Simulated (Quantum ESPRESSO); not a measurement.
# CrO2: valence-band photoemission, part 19 of 22

Aim: the valence spectrum of CrO2 from He I to hard X-rays, and which orbitals make each feature.

Quantum ESPRESSO 7.5; DFT, LDA, plane waves, ultrasoft GBRV pseudopotentials, scalar-relativistic (the session's first sound run).

So far. Step 13 (Antiparallel moments: bands): Of the bands kept, 4 cross the Fermi level on this path, both spins counted. Step 17 (Another Hubbard U: bands): Of the bands kept, 3 cross the Fermi level on this path, both spins counted.

### 20. Projected DOS and spectra

This step: DFT, LDA, plane waves, ultrasoft GBRV pseudopotentials, scalar-relativistic; changed: K_POINTS = [3, 3, 4], diagonalization = "rmm-davidson" (Quantum ESPRESSO 7.5).

projwfc.x splits the states by atom and shell, which the spectra need, since each shell has its own cross section.

Input file projwfc.in:

```
&projwfc
  prefix = 'pes'
  outdir = './tmp'
  filpdos = 'pes'
  ngauss = 0
  degauss = 0.00735
  DeltaE = 0.05
  Emin = -19.5
  Emax = 22.5
/
```

Run with:

```sh
$ OMP_NUM_THREADS=1 mpirun -n 4 projwfc.x -nk 4 -in projwfc.in > projwfc.out
```

Log:

```text
[banner, memory and clock lines left out]
Program PROJWFC v.7.5 starts

          URL

     ./tmp/pes.save/

     IMPORTANT: XC functional enforced from input :
     Exchange-correlation= PZ
                           (   1   1   0   0   0   0   0)
     Any further DFT definition will be discarded
     Please, verify this is what you really want

     G-vector sticks info

     Check: negative core charge=   -0.000010

     negative rho (up, down):  0.000E+00 4.889E-03

     Gaussian broadening (read from input): ngauss,degauss=   0    0.007350

     Calling projwave ....

  Problem Sizes
  natomwfc =           36
  nbnd     =           44
  nkstot   =          210
  npwx     =         1663
  nkb      =           88

     Atomic states used for projection
     (read from pseudopotential files):

     state #   1: atom   1 (Cr ), wfc  1 (l=0 m= 1)
     state #   2: atom   1 (Cr ), wfc  2 (l=1 m= 1)
     state #   3: atom   1 (Cr ), wfc  2 (l=1 m= 2)
     state #   4: atom   1 (Cr ), wfc  2 (l=1 m= 3)
     state #   5: atom   1 (Cr ), wfc  3 (l=0 m= 1)
     state #   6: atom   1 (Cr ), wfc  4 (l=2 m= 1)
     state #   7: atom   1 (Cr ), wfc  4 (l=2 m= 2)
     state #   8: atom   1 (Cr ), wfc  4 (l=2 m= 3)
     state #   9: atom   1 (Cr ), wfc  4 (l=2 m= 4)
     state #  10: atom   1 (Cr ), wfc  4 (l=2 m= 5)
     state #  11: atom   2 (Cr ), wfc  1 (l=0 m= 1)
     state #  12: atom   2 (Cr ), wfc  2 (l=1 m= 1)
     state #  13: atom   2 (Cr ), wfc  2 (l=1 m= 2)
     state #  14: atom   2 (Cr ), wfc  2 (l=1 m= 3)
     state #  15: atom   2 (Cr ), wfc  3 (l=0 m= 1)
     state #  16: atom   2 (Cr ), wfc  4 (l=2 m= 1)
     state #  17: atom   2 (Cr ), wfc  4 (l=2 m= 2)
     state #  18: atom   2 (Cr ), wfc  4 (l=2 m= 3)
     state #  19: atom   2 (Cr ), wfc  4 (l=2 m= 4)
     state #  20: atom   2 (Cr ), wfc  4 (l=2 m= 5)
     state #  21: atom   3 (O  ), wfc  1 (l=0 m= 1)
     state #  22: atom   3 (O  ), wfc  2 (l=1 m= 1)
     state #  23: atom   3 (O  ), wfc  2 (l=1 m= 2)
     state #  24: atom   3 (O  ), wfc  2 (l=1 m= 3)
     state #  25: atom   4 (O  ), wfc  1 (l=0 m= 1)
     state #  26: atom   4 (O  ), wfc  2 (l=1 m= 1)
     state #  27: atom   4 (O  ), wfc  2 (l=1 m= 2)
     state #  28: atom   4 (O  ), wfc  2 (l=1 m= 3)
     state #  29: atom   5 (O  ), wfc  1 (l=0 m= 1)
     state #  30: atom   5 (O  ), wfc  2 (l=1 m= 1)
     state #  31: atom   5 (O  ), wfc  2 (l=1 m= 2)
     state #  32: atom   5 (O  ), wfc  2 (l=1 m= 3)
     state #  33: atom   6 (O  ), wfc  1 (l=0 m= 1)
     state #  34: atom   6 (O  ), wfc  2 (l=1 m= 1)
     state #  35: atom   6 (O  ), wfc  2 (l=1 m= 2)
     state #  36: atom   6 (O  ), wfc  2 (l=1 m= 3)

 k =   0.0000000000  0.0000000000  0.0000000000
==== e(   1) =   -62.38325 eV ====
     psi = 0.494*[#   1]+0.494*[#  11]+0.003*[#   5]+0.003*[#  15]+0.001*[#  21]
          +0.001*[#  25]+0.001*[#  29]+0.001*[#  33]
    |psi|^2 = 1.000
==== e(   2) =   -62.37748 eV ====
     psi = 0.484*[#   1]+0.484*[#  11]+0.004*[#  23]+0.004*[#  24]+0.004*[#  27]
          +0.004*[#  28]+0.004*[#  31]+0.004*[#  32]+0.004*[#  35]+0.004*[#  36]
          +0.002*[#   5]+0.002*[#  15]
    |psi|^2 = 1.000
==== e(   3) =   -34.12509 eV ====
     psi = 0.247*[#   3]+0.247*[#   4]+0.247*[#  13]+0.247*[#  14]+0.001*[#  21]
          +0.001*[#  25]+0.001*[#  29]+0.001*[#  33]
    |psi|^2 = 1.000
==== e(   4) =   -34.12509 eV ====
     psi = 0.247*[#   3]+0.247*[#   4]+0.247*[#  13]+0.247*[#  14]+0.001*[#  21]
          +0.001*[#  25]+0.001*[#  29]+0.001*[#  33]
    |psi|^2 = 1.000
==== e(   5) =   -33.98810 eV ====
     psi = 0.248*[#   3]+0.248*[#   4]+0.248*[#  13]+0.248*[#  14]
    |psi|^2 = 1.000
==== e(   6) =   -33.98810 eV ====
     psi = 0.248*[#   3]+0.248*[#   4]+0.248*[#  13]+0.248*[#  14]
    |psi|^2 = 1.000
==== e(   7) =   -33.92782 eV ====
     psi = 0.496*[#   2]+0.496*[#  12]+0.002*[#  22]+0.002*[#  26]+0.002*[#  30]
          +0.002*[#  34]
    |psi|^2 = 1.000
==== e(   8) =   -33.91144 eV ====
     psi = 0.498*[#   2]+0.498*[#  12]
    |psi|^2 = 1.000
==== e(   9) =    -9.16304 eV ====
     psi = 0.179*[#   5]+0.179*[#  15]+0.156*[#  21]+0.156*[#  25]+0.156*[#  29]
          +0.156*[#  33]+0.006*[#   1]+0.006*[#  11]
    |psi|^2 = 0.998
==== e(  10) =    -7.34971 eV ====
     psi = 0.211*[#  21]+0.211*[#  25]+0.211*[#  29]+0.211*[#  33]+0.035*[#  10]
          +0.035*[#  20]+0.025*[#   6]+0.025*[#  16]+0.015*[#   5]+0.015*[#  15]

    |psi|^2 = 0.999
==== e(  11) =    -6.90398 eV ====
     psi = 0.246*[#  21]+0.246*[#  25]+0.246*[#  29]+0.246*[#  33]+0.002*[#   3]
          +0.002*[#   4]+0.002*[#  13]+0.002*[#  14]
    |psi|^2 = 0.996
==== e(  12) =    -6.90398 eV ====
     psi = 0.246*[#  21]+0.246*[#  25]+0.246*[#  29]+0.246*[#  33]+0.002*[#   3]
          +0.002*[#   4]+0.002*[#  13]+0.002*[#  14]
    |psi|^2 = 0.996
==== e(  13) =     2.67994 eV ====
     psi = 0.083*[#  23]+0.083*[#  24]+0.083*[#  27]+0.083*[#  28]+0.083*[#  31]
          +0.083*[#  32]+0.083*[#  35]+0.083*[#  36]+0.063*[#  10]+0.063*[#  20]
          +0.060*[#   5]+0.060*[#  15]+0.032*[#   6]+0.032*[#  16]+0.007*[#   1]
          +0.007*[#  11]+0.002*[#  21]+0.002*[#  25]+0.002*[#  29]+0.002*[#  33]

    |psi|^2 = 0.999
==== e(  14) =     3.35070 eV ====
     psi = 0.177*[#   6]+0.177*[#  16]+0.067*[#  23]+0.067*[#  24]+0.067*[#  27]
          +0.067*[#  28]+0.067*[#  31]+0.067*[#  32]+0.067*[#  35]+0.067*[#  36]
          +0.055*[#  10]+0.055*[#  20]
    |psi|^2 = 0.999
==== e(  15) =     3.78952 eV ====
     psi = 0.152*[#   9]+0.152*[#  19]+0.087*[#  23]+0.087*[#  24]+0.087*[#  27]
          +0.087*[#  28]+0.087*[#  31]+0.087*[#  32]+0.087*[#  35]+0.087*[#  36]

    |psi|^2 = 0.998
==== e(  16) =     5.00450 eV ====
     psi = 0.139*[#  22]+0.139*[#  26]+0.139*[#  30]+0.139*[#  34]+0.111*[#   7]
          +0.111*[#   8]+0.111*[#  17]+0.111*[#  18]
    |psi|^2 = 0.999
[...]
psi = 0.139*[#  22]+0.139*[#  26]+0.139*[#  30]+0.139*[#  34]+0.111*[#   7]
          +0.111*[#   8]+0.111*[#  17]+0.111*[#  18]
[...]
psi = 0.122*[#  23]+0.122*[#  24]+0.122*[#  27]+0.122*[#  28]+0.122*[#  31]
          +0.122*[#  32]+0.122*[#  35]+0.122*[#  36]+0.002*[#   3]+0.002*[#   4]
          +0.002*[#  13]+0.002*[#  14]
[...]
psi = 0.122*[#  23]+0.122*[#  24]+0.122*[#  27]+0.122*[#  28]+0.122*[#  31]
          +0.122*[#  32]+0.122*[#  35]+0.122*[#  36]+0.002*[#   3]+0.002*[#   4]
          +0.002*[#  13]+0.002*[#  14]
[...]
+0.004*[#  12]
[...]
+0.002*[#  12]
[...]
+0.003*[#  15]
[...]
+0.124*[#  32]+0.124*[#  35]+0.124*[#  36]
[...]
+0.001*[#  34]
[...]
+0.001*[#  31]+0.001*[#  32]+0.001*[#  35]+0.001*[#  36]
[...]
psi = 0.002*[#  22]+0.002*[#  26]+0.002*[#  30]+0.002*[#  34]
[...]
psi = 0.002*[#  22]+0.002*[#  26]+0.002*[#  30]+0.002*[#  34]
[...]
psi = 0.002*[#   5]+0.002*[#  15]
[...]
k =   0.0000000000  0.0000000000  0.3788995543
[...]
psi = 0.494*[#   2]+0.494*[#  12]+0.001*[#   5]+0.001*[#  15]
[...]
+0.004*[#  35]+0.004*[#  36]+0.002*[#   1]+0.002*[#  11]
[...]
psi = 0.003*[#  22]+0.003*[#  26]+0.003*[#  30]+0.003*[#  34]
[...]
psi = 0.003*[#  22]+0.003*[#  26]+0.003*[#  30]+0.003*[#  34]
[...]
+0.001*[#  31]+0.001*[#  32]+0.001*[#  35]+0.001*[#  36]
[...]
k =   0.0000000000  0.0000000000  0.5051994058
[...]
psi = 0.247*[#   3]+0.247*[#   4]+0.247*[#  13]+0.247*[#  14]
[...]
psi = 0.247*[#   3]+0.247*[#   4]+0.247*[#  13]+0.247*[#  14]
[...]
+0.001*[#  22]+0.001*[#  26]+0.001*[#  30]+0.001*[#  34]
[...]
+0.010*[#  29]+0.010*[#  33]+0.003*[#   1]+0.003*[#  11]
[...]
+0.001*[#   3]+0.001*[#   4]+0.001*[#  13]+0.001*[#  14]
[...]
+0.001*[#   3]+0.001*[#   4]+0.001*[#  13]+0.001*[#  14]
[...]
+0.002*[#   6]+0.002*[#  16]+0.002*[#   1]+0.002*[#  11]
[...]
psi = 0.003*[#  22]+0.003*[#  26]+0.003*[#  30]+0.003*[#  34]
[...]
+0.002*[#  35]+0.002*[#  36]+0.001*[#   6]+0.001*[#  16]
[...]
k =   0.0000000000  0.0000000000  0.6314992572
[...]
+0.001*[#  31]+0.001*[#  32]+0.001*[#  35]+0.001*[#  36]
[...]
+0.002*[#  21]+0.002*[#  25]+0.002*[#  29]+0.002*[#  33]
[...]
+0.008*[#  29]+0.008*[#  33]+0.004*[#   1]+0.004*[#  11]
[...]
+0.001*[#   3]+0.001*[#   4]+0.001*[#  13]+0.001*[#  14]
[...]
+0.001*[#   3]+0.001*[#   4]+0.001*[#  13]+0.001*[#  14]
[...]
+0.003*[#   1]+0.003*[#  11]+0.002*[#   6]+0.002*[#  16]
[...]
k =   0.0000000000  0.0000000000 -0.7577991087
[...]
+0.001*[#  31]+0.001*[#  32]+0.001*[#  35]+0.001*[#  36]
[...]
psi = 0.002*[#  22]+0.002*[#  26]+0.002*[#  30]+0.002*[#  34]
[...]
psi = 0.002*[#  22]+0.002*[#  26]+0.002*[#  30]+0.002*[#  34]
[...]
k =   0.0000000000  0.1250000000  0.0000000000
[...]
psi = 0.248*[#   3]+0.248*[#   4]+0.248*[#  13]+0.248*[#  14]
[...]
psi = 0.248*[#   3]+0.248*[#   4]+0.248*[#  13]+0.248*[#  14]
[...]
psi = 0.498*[#   2]+0.498*[#  12]
[...]
+0.033*[#  35]+0.033*[#  36]+0.019*[#   5]+0.019*[#  15]
[...]
+0.001*[#  32]+0.001*[#  33]+0.001*[#  35]+0.001*[#  36]
[...]
psi = 0.001*[#   9]+0.001*[#  19]
[...]
k =   0.0000000000  0.1250000000  0.1262998514
[...]
psi = 0.248*[#   3]+0.248*[#   4]+0.248*[#  13]+0.248*[#  14]
[...]
psi = 0.248*[#   3]+0.248*[#   4]+0.248*[#  13]+0.248*[#  14]
[...]
psi = 0.497*[#   2]+0.497*[#  12]
[...]
+0.002*[#   7]+0.002*[#   8]+0.002*[#  17]+0.002*[#  18]
[...]
+0.002*[#   3]+0.002*[#   4]+0.002*[#  13]+0.002*[#  14]
[...]
psi = 0.080*[#  23]+0.080*[#  24]+0.080*[#  27]+0.080*
[... cut ...]
[...]
+0.001*[#  10]+0.001*[#  20]
[...]
+0.001*[#  10]+0.001*[#  20]
[...]
+0.011*[#  22]+0.011*[#  26]+0.011*[#  30]+0.011*[#  34]
[...]
+0.011*[#  22]+0.011*[#  26]+0.011*[#  30]+0.011*[#  34]
[...]
+0.006*[#  21]+0.006*[#  25]+0.006*[#  29]+0.006*[#  33]
[...]
+0.006*[#  21]+0.006*[#  25]+0.006*[#  29]+0.006*[#  33]
[...]
psi = 0.002*[#   5]+0.002*[#  15]
[...]
psi = 0.002*[#   5]+0.002*[#  15]
[...]
+0.001*[#   1]+0.001*[#  11]
[...]
+0.001*[#   1]+0.001*[#  11]
[...]
psi = 0.009*[#   5]+0.009*[#  15]
[...]
psi = 0.009*[#   5]+0.009*[#  15]
[...]
k =  -0.5000000000 -0.5000000000  0.0000000000
[...]
+0.002*[#  34]
[...]
+0.002*[#  34]
[...]
+0.003*[#   1]+0.003*[#  11]
[...]
+0.003*[#   1]+0.003*[#  11]
[...]
+0.003*[#  14]
[...]
+0.003*[#  14]
[...]
+0.001*[#  14]
[...]
+0.001*[#  14]
[...]
+0.003*[#  12]
[...]
+0.003*[#  12]
[...]
+0.002*[#  13]+0.002*[#  14]
[...]
+0.002*[#  13]+0.002*[#  14]
[...]
+0.001*[#  32]+0.001*[#  35]+0.001*[#  36]
[...]
+0.001*[#  32]+0.001*[#  35]+0.001*[#  36]
[...]
psi = 0.249*[#   7]+0.249*[#   8]+0.249*[#  17]+0.249*[#  18]
[...]
psi = 0.249*[#   7]+0.249*[#   8]+0.249*[#  17]+0.249*[#  18]
[...]
+0.034*[#  28]+0.034*[#  31]+0.034*[#  32]+0.034*[#  35]+0.034*[#  36]

    |psi|^2 = 0.999
==== e(  30) =    12.68367 eV ====
     psi = 0.365*[#   9]+0.365*[#  19]+0.034*[#  23]+0.034*[#  24]+0.034*[#  27]
          +0.034*[#  28]+0.034*[#  31]+0.034*[#  32]+0.034*[#  35]+0.034*[#  36]

    |psi|^2 = 0.999
==== e(  31) =    14.59625 eV ====
     psi = 0.189*[#   6]+0.189*[#  16]+0.157*[#  10]+0.157*[#  20]+0.024*[#  21]
          +0.024*[#  25]+0.024*[#  29]+0.024*[#  33]+0.022*[#  23]+0.022*[#  24]
          +0.022*[#  27]+0.022*[#  28]+0.022*[#  31]+0.022*[#  32]+0.022*[#  35]
          +0.022*[#  36]+0.017*[#   5]+0.017*[#  15]
    |psi|^2 = 0.997
==== e(  32) =    14.59625 eV ====
     psi = 0.189*[#   6]+0.189*[#  16]+0.157*[#  10]+0.157*[#  20]+0.024*[#  21]
          +0.024*[#  25]+0.024*[#  29]+0.024*[#  33]+0.022*[#  23]+0.022*[#  24]
          +0.022*[#  27]+0.022*[#  28]+0.022*[#  31]+0.022*[#  32]+0.022*[#  35]
          +0.022*[#  36]+0.017*[#   5]+0.017*[#  15]
    |psi|^2 = 0.997
==== e(  33) =    15.16753 eV ====
     psi = 0.160*[#   7]+0.160*[#   8]+0.160*[#  17]+0.160*[#  18]+0.089*[#  22]
          +0.089*[#  26]+0.089*[#  30]+0.089*[#  34]
    |psi|^2 = 0.997
==== e(  34) =    15.16753 eV ====
     psi = 0.160*[#   7]+0.160*[#   8]+0.160*[#  17]+0.160*[#  18]+0.089*[#  22]
          +0.089*[#  26]+0.089*[#  30]+0.089*[#  34]
    |psi|^2 = 0.997
==== e(  35) =    21.35115 eV ====
     psi = 0.001*[#  23]+0.001*[#  24]+0.001*[#  27]+0.001*[#  28]+0.001*[#  31]
          +0.001*[#  32]+0.001*[#  35]+0.001*[#  36]
    |psi|^2 = 0.009
==== e(  36) =    21.35115 eV ====
     psi = 0.001*[#  23]+0.001*[#  24]+0.001*[#  27]+0.001*[#  28]+0.001*[#  31]
          +0.001*[#  32]+0.001*[#  35]+0.001*[#  36]
    |psi|^2 = 0.009
==== e(  37) =    22.97296 eV ====
     psi = 0.328*[#   5]+0.328*[#  15]+0.028*[#  21]+0.028*[#  25]+0.028*[#  29]
          +0.028*[#  33]+0.015*[#  23]+0.015*[#  24]+0.015*[#  27]+0.015*[#  28]
          +0.015*[#  31]+0.015*[#  32]+0.015*[#  35]+0.015*[#  36]+0.007*[#  10]
          +0.007*[#  20]+0.002*[#   6]+0.002*[#  16]+0.002*[#
```

It took 3 s on 4 MPI ranks of Arm Neoverse V1, shared host; 13 s of CPU time.

The run finished with changed settings (K_POINTS = [3, 3, 4] and diagonalization = "rmm-davidson"); it serves as a test.

Side by side:

```csv
quantity,this run,sound run,difference
DOS at the Fermi level (states/eV/cell),1.7803,1.786,-0.00570
```

(Part 19 of 22 ends here.)

[Logs are printed without paths, hosts, clocks, repeated set-up lines and the standing remarks that a program may print on its own settings, such as how far it seeks lower states.]

[Hosts, paths, dates, database ids (printed as entryN), source tags and the programs' standing remarks are cut or masked in the printed files.]

[Maps of the electrostatic potential energy from the unnamed code leave out the sawtooth potential of an applied field or a dipole correction, so their vacuum need not be flat; work functions include it.]

[Peak lists hold at most the 14 tallest peaks of each spectrum; further lines can be left out.]
